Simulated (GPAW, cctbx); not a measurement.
# Reading charge transfer from structure factors

Ba2Nb3, Immm (no. 71), a = 4.4675 Å, b = 5.6339 Å, c = 12.3045 Å, α = 90.00°, β = 90.00°, γ = 90.00°.

| atom | mult. | x | y | z |
| --- | --- | --- | --- | --- |
| Ba1 | 4 | 1/2 | 0 | 0.2946 |
| Nb1 | 4 | 1/2 | 0.2439 | 0 |
| Nb2 | 2 | 0 | 0 | 0 |

The cell comes from substitution in a known structure type and wasn't matched to any measured phase.

Absolute values of the static structure factors of the conventional cell from DFT (PBE, GPAW) against free spherical atoms, in electrons:

| hkl | d (Å) | free atoms | crystal |
| --- | --- | --- | --- |
| 002 | 6.152 | 53.65 | 53.88 |
| 011 | 5.122 | 24.41 | 24.60 |
| 101 | 4.199 | 17.89 | 17.82 |
| 110 | 3.501 | 128.21 | 128.80 |
| 013 | 3.316 | 217.50 | 217.59 |
| 004 | 3.076 | 287.06 | 286.01 |
| 112 | 3.042 | 221.93 | 221.57 |
| 103 | 3.021 | 207.71 | 207.21 |
| 020 | 2.817 | 117.77 | 118.55 |
| 022 | 2.561 | 216.80 | 216.36 |

**Question.** Which way does charge move, and which reflections show it best?

Project each element's phase sum on the total phase. At low angle |F| should rise if density moves to atoms that scatter in phase and fall if it moves to atoms that scatter against it.

| hkl | Ba in phase | Nb in phase | change (e) | (%) |
| --- | --- | --- | --- | --- |
| 002 | -3.4 | +6.0 | +0.23 | +0.4 |
| 011 | -1.1 | +2.2 | +0.18 | +0.8 |
| 101 | -1.1 | +2.0 | -0.07 | -0.4 |
| 110 | +4.0 | -1.8 | +0.58 | +0.5 |
| 013 | +3.0 | +2.2 | +0.09 | 0.0 |
| 004 | +1.7 | +6.0 | -1.04 | -0.4 |
| 112 | +3.4 | +1.8 | -0.36 | -0.2 |
| 103 | +3.0 | +2.0 | -0.49 | -0.2 |

Low-angle reflections that set elements apart and change by more than 0.05 e: 002, 011, 101 and 110. The real-space density gives Voronoi charges Ba +0.07, Nb -0.04 e. The signs that these charges predict hold for 002 and 011 and fail for 101 and 110, so the simple rule can't give the direction here. The reflections see the density near the nuclei and the atoms' change of size and shape; Voronoi cells count what crosses the midplanes.

Wall times of the underlying runs (Ba2Nb3), on shared hosts:

| program | run | level | atoms | k-mesh | cutoff | hardware | wall time |
| --- | --- | --- | --- | --- | --- | --- | --- |
| GPAW | relaxation | PBE | 5 | 5×5×5 | 570 eV | 4 MPI ranks of Arm Neoverse V2 | 12 min |
| GPAW | SCF and density | PBE | 5 | 6×6×6 | 450 eV | 4 MPI ranks of Arm Neoverse V2 | 62 s |
| cctbx | structure factors | – | – | – | – | 1 thread of Arm Neoverse V2 | 0.26 s |

Each time is that of one step. Some steps read the files of earlier runs, which need not all be listed here.
